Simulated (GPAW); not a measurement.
## free-standing triangular Mo monolayer, spacing 2.74 A: which magnetic order is lowest

A self-consistent run ends on one state, which hangs on the start. Several orders of free-standing triangular Mo monolayer, spacing 2.74 A are started in GPAW and their energies compared.

Main program and level: GPAW 26.7.0; LDA; plane waves with GPAW's PAW setups, scalar-relativistic.

## (1) Starting point

The cell holds 1 atom: 1 Mo. Its edges and angles: a = 2.740 Å, b = 2.740 Å, c = 14.000 Å, α = 90.0°, β = 90.0°, γ = 120.0°. model lattice. Vacuum lies along c.

## (2) Start 1: ferro +

The parallel start comes first: it fits the smallest cell, keeps the most symmetry and shows whether parallel moments form.

Contents of order1.py:

```python
import json
import numpy as np
from ase import Atoms
from ase.parallel import paropen, parprint
from gpaw import GPAW

atoms = Atoms(['Mo'],
    cell=[[2.74, 0.0, 0.0],
         [-1.37, 2.37291, 0.0],
         [0.0, 0.0, 14.0]],
    scaled_positions=[[0.0, 0.0, 0.5]],
    pbc=True,
    magmoms=[1.0])
atoms.calc = GPAW(mode={'name': 'pw', 'ecut': 550},
    xc='LDA',
    kpts={'size': (12, 12, 1), 'gamma': True},
    occupations={'name': 'fermi-dirac', 'width': 0.05},
    convergence={'density': 1e-05, 'energy': 1e-05},
    maxiter=200,
    symmetry={'tolerance': 1e-4},
    txt='order1.txt')
e = atoms.get_potential_energy(force_consistent=True)
res = {'free_energy': e, 'energy_sigma0': atoms.get_potential_energy(), 'fermi_energy': atoms.calc.get_fermi_level()}
res['moments'] = atoms.get_magnetic_moments().tolist()
res['total'] = atoms.get_magnetic_moment()
parprint('site moments (muB):', np.round(res['moments'], 3))
parprint(f"total moment: {res['total']:.3f} muB")
parprint(f'free energy: {e:.6f} eV')
atoms.calc.write('order1.gpw')
with paropen('results.json', 'w') as f:
    json.dump(res, f)
```

Command:

```sh
$ OMP_NUM_THREADS=1 mpirun -n 2 gpaw python order1.py > order1.log
```

Numbers of over 12 decimals in the logs are rounded to 6 here.

The log of the run:

```text
site moments (muB): [0.]
total moment: -0.000 muB
free energy: -9.558309 eV

--- order1.txt ---
Input parameters:
  mode=PW(ecut=550),
  convergence={'density': 1e-05, 'energy': 1e-05},
  kpts=MonkhorstPack(size=(12, 12, 1), gamma=True),
  maxiter=200,
  occupations=Occupations(name='fermi-dirac', width=0.05),
  symmetry=Symmetry(tolerance=0.0001),
  xc=XC(name='LDA')

Diagonalizing LCAO Hamiltonian
Converting LCAO to pw mode

       Mo

Atoms  # Å, Bohr magnetons
|   | symbol |        x |        y |        z |    initial magnetic moments |
|---|--------|----------|----------|----------|-----------------------------|
| 0 |     Mo | 0.000000 | 0.000000 | 7.000000 | ( 0.0000,  0.0000,  1.0000) |

Unit cell  # Å
| periodic |         x |        y |         z |   lengths |     angles |
|----------|-----------|----------|-----------|-----------|------------|
|      yes |  2.740000 | 0.000000 |  0.000000 |  2.740000 |  90.000000 |
|      yes | -1.370000 | 2.372910 |  0.000000 |  2.740000 |  90.000000 |
|      yes |  0.000000 | 0.000000 | 14.000000 | 14.000000 | 119.999996 |

Number of symmetries: 24

BZ-sampling:
  Number of BZ points: 144
  Number of IBZ points: 19

  Monkhorst-Pack size: [12, 12, 1]
  Monkhorst-Pack shift: [0.041667, 0.041667, 0.0]

K-points  # in reciprocal-cell coordinates
|     |                                coordinates |     weight |
|-----|--------------------------------------------|------------|
|   0 | ( -0.00000000,  -0.00000000,   0.00000000) | 0.00694444 |
|   1 | (  0.08333333,  -0.00000000,   0.00000000) | 0.04166667 |
|   2 | (  0.16666667,  -0.08333333,   0.00000000) | 0.04166667 |
|   3 | (  0.16666667,  -0.00000000,   0.00000000) | 0.04166667 |
|   4 | (  0.25000000,  -0.08333333,   0.00000000) | 0.08333333 |
|   5 | (  0.25000000,  -0.00000000,   0.00000000) | 0.04166667 |
|   6 | (  0.33333333,  -0.16666667,   0.00000000) | 0.04166667 |
|   7 | (  0.33333333,  -0.08333333,   0.00000000) | 0.08333333 |
|   8 | (  0.33333333,  -0.00000000,   0.00000000) | 0.04166667 |
|   9 | (  0.33333333,   0.33333333,   0.00000000) | 0.01388889 |
| ... |                                            |            |
|  18 | (  0.50000000,   0.50000000,   0.00000000) | 0.02083333 |

Plane wave coefficients: 2692
Cutoff: 550.0 eV

Spin-components: 2 (collinear spins)
Bands:           13
Projectors:      6
Spin-degeneracy: 1
Datatype:        complex128

Parallelization:
  kpt:    2
  domain: 1
  band:   1

Density:
  Valence electrons: 14.0
  Components: 2
  Grid points: [15 15 80]
  Charge: 0.0  # |e|

Potential:
  Grid points: [15 15 80]

species:
  Mo:
    name:    Molybdenum
    Z:       42.0
    valence: 14
    core:    28
    charge:  0.0  # [|e|]
    compensation charges:
      type: gauss
      rc: 0.38  # [Å]
      lmax: 2
    cutoffs:
      filter: 2.16  # [Å]
      core: 1.42  # [Å]
    projectors
    | kind |    occ | energy [eV] | rcut [Å] |
    |------|--------|-------------|----------|
    |   4s |  2.000 |     -64.384 |    1.238 |
    |   5s |  1.000 |      -4.319 |    1.238 |
    |   4p |  6.000 |     -38.595 |    1.296 |
    |   5p |  0.000 |      -1.161 |    1.296 |
    |   4d |  5.000 |      -3.933 |    1.296 |
    |    d |        |      23.278 |    1.296 |

    Using partial waves for Mo as LCAO basis

Reference energy: -110019.813038  # eV

eigensolver:
  PPCG
  Converge bands: occupied
  niter=2

density mixing:
  MSR1-Mixer
  Pratt-step length: 0.05
  Maximum mixing coefficient: 0.75
  Old densities: 10
  SVD Regularization: 0.005
  Good broyden scale: 1.0
  Trust region scale: 1.0
  Backstep threshold: 4.0
  History deletion threshold: 6.0
  Fourier metric: weight=20.0, sigma=0.015

occupation numbers:
  Fermi-Dirac:
    width: 0.0500  # eV

poisson solver:
  ecut: 4400.0  # eV

xc functional:
  name: None

convergence criteria:
- Maximum integral of absolute [dens]ity change: 1e-05 electrons / valence electron
- Maximum [total energy] change in last 3 cyles: 1e-05 eV / valence electron
- Maximum integral of absolute [eigenst]ate change: 4e-08 eV^2 / valence electron
maximum number of iterations: 200

SCF iterations
|iter     |      energy | eigst |  dens |  magmom |
|---------|-------------|-------|-------|---------|
|iter:   1|       0s |  -10.111978 | +0.33 |       |  +0.9903|
|iter:   2|       0s |   -9.989291 | -1.25 | -0.87 |  +0.9608|
|iter:   3|       1s |   -9.528480 | -1.01 | -0.91 |  +0.5492|
|iter:   4|       1s |   -9.541798 | -2.62 | -1.45 |  +0.3686|
|iter:   5|       2s |   -9.547874 | -3.43 | -1.68 |  +0.2273|
|iter:   6|       2s |   -9.550771 | -4.01 | -1.96 |  +0.0930|
|iter:   7|       2s |   -9.551188 | -4.39 | -2.37 |  -0.0148|
|iter:   8|       3s |   -9.551302 | -5.22 | -2.93 |  -0.0053|
|iter:   9|       3s |   -9.551285c| -6.31 | -3.45 |  -0.0006|
|iter:  10|       4s |   -9.551287c| -7.36 | -4.18 |  -0.0003|
|iter:  11|       4s |   -9.551287c| -8.03c| -4.75 |  -0.0001|
|iter:  12|       4s |   -9.551287c| -8.49c| -5.40c|  -0.0000|

Converged in 12 steps
Energy contributions relative to reference atoms: (reference = -110019.813038)

Energy contributions:
  Kinetic:         -22.739139
  Coulomb:          16.593850
  Zero:             -0.247148
  External:          0.000000
  Xc:               -3.151828
  Entropy:          -0.014044
  Spinorbit:         0.000000
  ----------------------------
  Free energy:      -9.558309
  Extrapolated:     -9.551287

dipole moment: (-5.117559, -8.863874, 0.000001)  # |e|*Ang

Total magnetic moment: (0.000000, 0.000000, -0.000002)

Local magnetic moments
|        x |        y |        z |
|----------|----------|----------|
| 0.000000 | 0.000000 | 0.000001 |  # Mo   0

Fermi level: -2.109
Eigenvalues  # (at kpt = [-0.000, -0.000, 0.000])
| band index |      eig [eV] | occ [0-1] |      eig [eV] | occ [0-1] |
|------------|---------------|-----------|---------------|-----------|
|          0 |       -62.941 |     1.000 |       -62.941 |     1.000 |
|          1 |       -37.234 |     1.000 |       -37.234 |     1.000 |
|          2 |       -36.280 |     1.000 |       -36.280 |     1.000 |
|          3 |       -36.280 |     1.000 |       -36.280 |     1.000 |
|          4 |        -6.853 |     1.000 |        -6.853 |     1.000 |
|          5 |        -3.588 |     1.000 |        -3.588 |     1.000 |
|          6 |        -2.393 |     0.997 |        -2.393 |     0.997 |
|          7 |        -2.393 |     0.997 |        -2.393 |     0.997 |
|          8 |        -1.353 |     0.000 |        -1.353 |     0.000 |
|          9 |         0.422 |     0.000 |         0.422 |     0.000 |
|         10 |         0.422 |     0.000 |         0.422 |     0.000 |
|         11 |         2.813 |     0.000 |         2.813 |     0.000 |
|         12 |         3.702 |     0.000 |         3.702 |     0.000 |

No gap
No difference between direct/indirect transitions
```

Wall time 7.7 s (2 MPI ranks of Intel Xeon 6975P-C (Granite Rapids), shared host); peak memory 0.39 GiB.

Numbers from this step:

```yaml
final_state: non-magnetic
```

After 12 cycles the seed has died away: no moment is left.

## (3) Run 2 (antiferro q=(0,1/2,0) +-)

An opposed order shows whether the pairs that it reverses prefer unlike signs.

The cell is doubled to 2 atoms to hold this order. Its mesh is chosen so that both cells sample the same points.

order2.py is the script of step 2 with these lines changed:

```diff
@@ -6,12 +6,13 @@
 
-atoms = Atoms(['Mo'],
+atoms = Atoms(['Mo', 'Mo'],
     cell=[[2.74, 0.0, 0.0],
-         [-1.37, 2.37291, 0.0],
+         [-2.74, 4.74582, 0.0],
          [0.0, 0.0, 14.0]],
-    scaled_positions=[[0.0, 0.0, 0.5]],
+    scaled_positions=[[0.0, 0.0, 0.5],
+         [0.0, 0.5, 0.5]],
     pbc=True,
-    magmoms=[1.0])
+    magmoms=[1.0, -1.0])
 atoms.calc = GPAW(mode={'name': 'pw', 'ecut': 550},
     xc='LDA',
-    kpts={'size': (12, 12, 1), 'gamma': True},
+    kpts={'size': (12, 6, 1), 'gamma': True},
     occupations={'name': 'fermi-dirac', 'width': 0.05},
@@ -20,3 +21,3 @@
     symmetry={'tolerance': 1e-4},
-    txt='order1.txt')
+    txt='order2.txt')
 e = atoms.get_potential_energy(force_consistent=True)
@@ -28,3 +29,3 @@
 parprint(f'free energy: {e:.6f} eV')
-atoms.calc.write('order1.gpw')
+atoms.calc.write('order2.gpw')
 with paropen('results.json', 'w') as f:
```

Command:

```sh
$ OMP_NUM_THREADS=1 mpirun -n 2 gpaw python order2.py > order2.log
```

The log of the run:

```text
site moments (muB): [ 0. -0.]
total moment: 0.000 muB
free energy: -19.116618 eV

--- order2.txt ---
Input parameters:
  mode=PW(ecut=550),
  convergence={'density': 1e-05, 'energy': 1e-05},
  kpts=MonkhorstPack(size=(12, 6, 1), gamma=True),
  maxiter=200,
  occupations=Occupations(name='fermi-dirac', width=0.05),
  symmetry=Symmetry(tolerance=0.0001),
  xc=XC(name='LDA')

Diagonalizing LCAO Hamiltonian
Converting LCAO to pw mode

         Mo
          Mo

Atoms  # Å, Bohr magnetons
|   | symbol |         x |        y |        z |    initial magnetic moments |
|---|--------|-----------|----------|----------|-----------------------------|
| 0 |     Mo |  0.000000 | 0.000000 | 7.000000 | ( 0.0000,  0.0000,  1.0000) |
| 1 |     Mo | -1.370000 | 2.372910 | 7.000000 | ( 0.0000,  0.0000, -1.0000) |

Unit cell  # Å
| periodic |         x |        y |         z |   lengths |     angles |
|----------|-----------|----------|-----------|-----------|------------|
|      yes |  2.740000 | 0.000000 |  0.000000 |  2.740000 |  90.000000 |
|      yes | -2.740000 | 4.745820 |  0.000000 |  5.480001 |  90.000000 |
|      yes |  0.000000 | 0.000000 | 14.000000 | 14.000000 | 119.999996 |

Number of symmetries: 4

BZ-sampling:
  Number of BZ points: 72
  Number of IBZ points: 38

  Monkhorst-Pack size: [12, 6, 1]
  Monkhorst-Pack shift: [0.041667, 0.083333, 0.0]

Plane wave coefficients: 5384
Cutoff: 550.0 eV

Spin-components: 2 (collinear spins)
Bands:           21
Projectors:      12
Spin-degeneracy: 1
Datatype:        complex128

Parallelization:
  kpt:    2
  domain: 1
  band:   1

Density:
  Valence electrons: 28.0
  Components: 2
  Grid points: [15 30 80]
  Charge: 0.0  # |e|

Potential:
  Grid points: [15 30 80]

[... setups left out ...]
Reference energy: -220039.626075  # eV

eigensolver:
  PPCG
  Converge bands: occupied
  niter=2

density mixing:
  MSR1-Mixer
  Pratt-step length: 0.05
  Maximum mixing coefficient: 0.75
  Old densities: 10
  SVD Regularization: 0.005
  Good broyden scale: 1.0
  Trust region scale: 1.0
  Backstep threshold: 4.0
  History deletion threshold: 6.0
  Fourier metric: weight=20.0, sigma=0.015

occupation numbers:
  Fermi-Dirac:
    width: 0.0500  # eV

poisson solver:
  ecut: 4400.0  # eV

xc functional:
  name: None

convergence criteria:
- Maximum integral of absolute [dens]ity change: 1e-05 electrons / valence electron
- Maximum [total energy] change in last 3 cyles: 1e-05 eV / valence electron
- Maximum integral of absolute [eigenst]ate change: 4e-08 eV^2 / valence electron
maximum number of iterations: 200

SCF iterations
|iter     |      energy | eigst |  dens |  magmom |
|---------|-------------|-------|-------|---------|
|iter:   1|       0s |  -20.341035 | +0.38 |       |  -0.0000|
|iter:   2|       3s |  -20.092372 | -1.39 | -0.96 |  -0.0000|
|iter:   3|       5s |  -19.100036 | -1.03 | -1.01 |  -0.0000|
|iter:   4|       8s |  -19.092568 | -2.05 | -1.56 |  -0.0000|
|iter:   5|      11s |  -19.094654 | -3.17 | -1.85 |  +0.0000|
|iter:   6|      14s |  -19.097984 | -3.67 | -2.01 |  -0.0000|
|iter:   7|      16s |  -19.102229 | -3.64 | -2.30 |  +0.0000|
|iter:   8|      19s |  -19.102562 | -3.83 | -2.39 |  +0.0000|
|iter:   9|      22s |  -19.102596 | -4.89 | -3.03 |  -0.0000|
|iter:  10|      24s |  -19.102566c| -5.75 | -3.43 |  +0.0000|
|iter:  11|      27s |  -19.102570c| -6.49 | -4.00 |  -0.0000|
|iter:  12|      30s |  -19.102571c| -7.39 | -4.07 |  -0.0000|
|iter:  13|      31s |  -19.102574c| -7.66c| -4.60 |  +0.0000|
|iter:  14|      32s |  -19.102574c| -8.07c| -5.26c|  +0.0000|

Converged in 14 steps
Energy contributions relative to reference atoms: (reference = -220039.626075)

Energy contributions:
  Kinetic:         -45.478606
  Coulomb:          33.188002
  Zero:             -0.494275
  External:          0.000000
  Xc:               -6.303651
  Entropy:          -0.028089
  Spinorbit:         0.000000
  ----------------------------
  Free energy:     -19.116618
  Extrapolated:    -19.102574

dipole moment: (-10.235120, -17.727748, 0.000003)  # |e|*Ang

Total magnetic moment: (0.000000, 0.000000, 0.000000)

Local magnetic moments
|        x |        y |         z |
|----------|----------|-----------|
| 0.000000 | 0.000000 |  0.000058 |  # Mo   0
| 0.000000 | 0.000000 | -0.000057 |  # Mo   1

Fermi level: -2.109
Eigenvalues  # (at kpt = [-0.000, 0.000, 0.000])
| band index |      eig [eV] | occ [0-1] |      eig [eV] | occ [0-1] |
|------------|---------------|-----------|---------------|-----------|
|          0 |       -62.941 |     1.000 |       -62.941 |     1.000 |
|        ... |               |           |               |           |
|          6 |       -36.280 |     1.000 |       -36.280 |     1.000 |
|          7 |       -36.280 |     1.000 |       -36.280 |     1.000 |
|          8 |        -6.853 |     1.000 |        -6.853 |     1.000 |
|          9 |        -5.921 |     1.000 |        -5.921 |     1.000 |
|         10 |        -4.467 |     1.000 |        -4.467 |     1.000 |
|         11 |        -3.588 |     1.000 |        -3.588 |     1.000 |
|         12 |        -2.393 |     0.997 |        -2.393 |     0.997 |
|         13 |        -2.393 |     0.997 |        -2.393 |     0.997 |
|         14 |        -1.353 |     0.000 |        -1.353 |     0.000 |
|         15 |        -1.219 |     0.000 |        -1.219 |     0.000 |
|         16 |        -0.546 |     0.000 |        -0.546 |     0.000 |
|         17 |         0.422 |     0.000 |         0.422 |     0.000 |
|         18 |         0.422 |     0.000 |         0.422 |     0.000 |
|         19 |         1.431 |     0.000 |         1.431 |     0.000 |
|         20 |         2.557 |     0.000 |         2.557 |     0.000 |

No gap
No difference between direct/indirect transitions
```

Run time: 39 s. Hardware: 2 MPI ranks; peak memory 0.64 GiB; 78 s of CPU time.

This step gave:

* final state: non-magnetic

It ends in the same state without moments as the first start; the 1.2e-4 meV between them is numerical noise.

## (4) Order 3, typed as no spin polarisation

This run holds no moments, which gives a state to set the others against.

Contents of nospin.py:

```python
import json
import numpy as np
from ase import Atoms
from ase.parallel import paropen, parprint
from gpaw import GPAW

atoms = Atoms(['Mo'],
    cell=[[2.74, 0.0, 0.0],
         [-1.37, 2.37291, 0.0],
         [0.0, 0.0, 14.0]],
    scaled_positions=[[0.0, 0.0, 0.5]],
    pbc=True)
atoms.calc = GPAW(mode={'name': 'pw', 'ecut': 550},
    xc='LDA',
    kpts={'size': (12, 12, 1), 'gamma': True},
    occupations={'name': 'fermi-dirac', 'width': 0.05},
    convergence={'density': 1e-05, 'energy': 1e-05},
    maxiter=200,
    symmetry={'tolerance': 1e-4},
    txt='nospin.txt')
e = atoms.get_potential_energy(force_consistent=True)
res = {'free_energy': e, 'energy_sigma0': atoms.get_potential_energy(), 'fermi_energy': atoms.calc.get_fermi_level()}
parprint(f'free energy: {e:.6f} eV')
atoms.calc.write('nospin.gpw')
with paropen('results.json', 'w') as f:
    json.dump(res, f)
```

Command:

```sh
$ OMP_NUM_THREADS=1 mpirun -n 2 gpaw python nospin.py > nospin.log
```

The log of the run:

```text
free energy: -9.558309 eV

--- nospin.txt ---
Input parameters:
  mode=PW(ecut=550),
  convergence={'density': 1e-05, 'energy': 1e-05},
  kpts=MonkhorstPack(size=(12, 12, 1), gamma=True),
  maxiter=200,
  occupations=Occupations(name='fermi-dirac', width=0.05),
  symmetry=Symmetry(tolerance=0.0001),
  xc=XC(name='LDA')

Diagonalizing LCAO Hamiltonian
Converting LCAO to pw mode

       Mo

Atoms  # Å, Bohr magnetons
[...]
|------------|---------------|-----------|
|          0 |       -62.941 |     2.000 |
|          1 |       -37.234 |     2.000 |
|          2 |       -36.280 |     2.000 |
|          3 |       -36.280 |     2.000 |
|          4 |        -6.853 |     2.000 |
[...]
|          9 |         0.422 |     0.000 |
|         10 |         0.422 |     0.000 |
|         11 |         2.813 |     0.000 |
|         12 |         3.702 |     0.000 |

No gap
No difference between direct/indirect transitions

[key lines of the parts left out:]
Free energy:      -9.558309
Converged in 10 steps
dipole moment: (-5.117559, -8.863874, 0.000001)  # |e|*Ang
Fermi level: -2.109
```

Run time: 5.2 s. Hardware: 2 MPI ranks; peak memory 0.36 GiB; 9.9 s of CPU time.

This step gave:

```yaml
final_state: non-magnetic (no spin polarisation)
```

It ends in the same state without moments as the first start; the 5.9e-7 meV between them is numerical noise.

(Continued in part 2 of 2.)

[Logs and program files are shortened in this print: banners, set-up blocks, solver, clock and traceback lines can be left out without a mark of their own.]

[Logs are printed without paths, hosts, clocks, repeated set-up lines and the standing remarks that a program may print on its own settings, such as how far it seeks lower states.]

[Hosts, paths, dates, database ids (printed as entryN), source tags and the programs' standing remarks are cut or masked in the printed files.]

[Where a cell is said to come from a database of computed structures, the database is the Materials Project.]
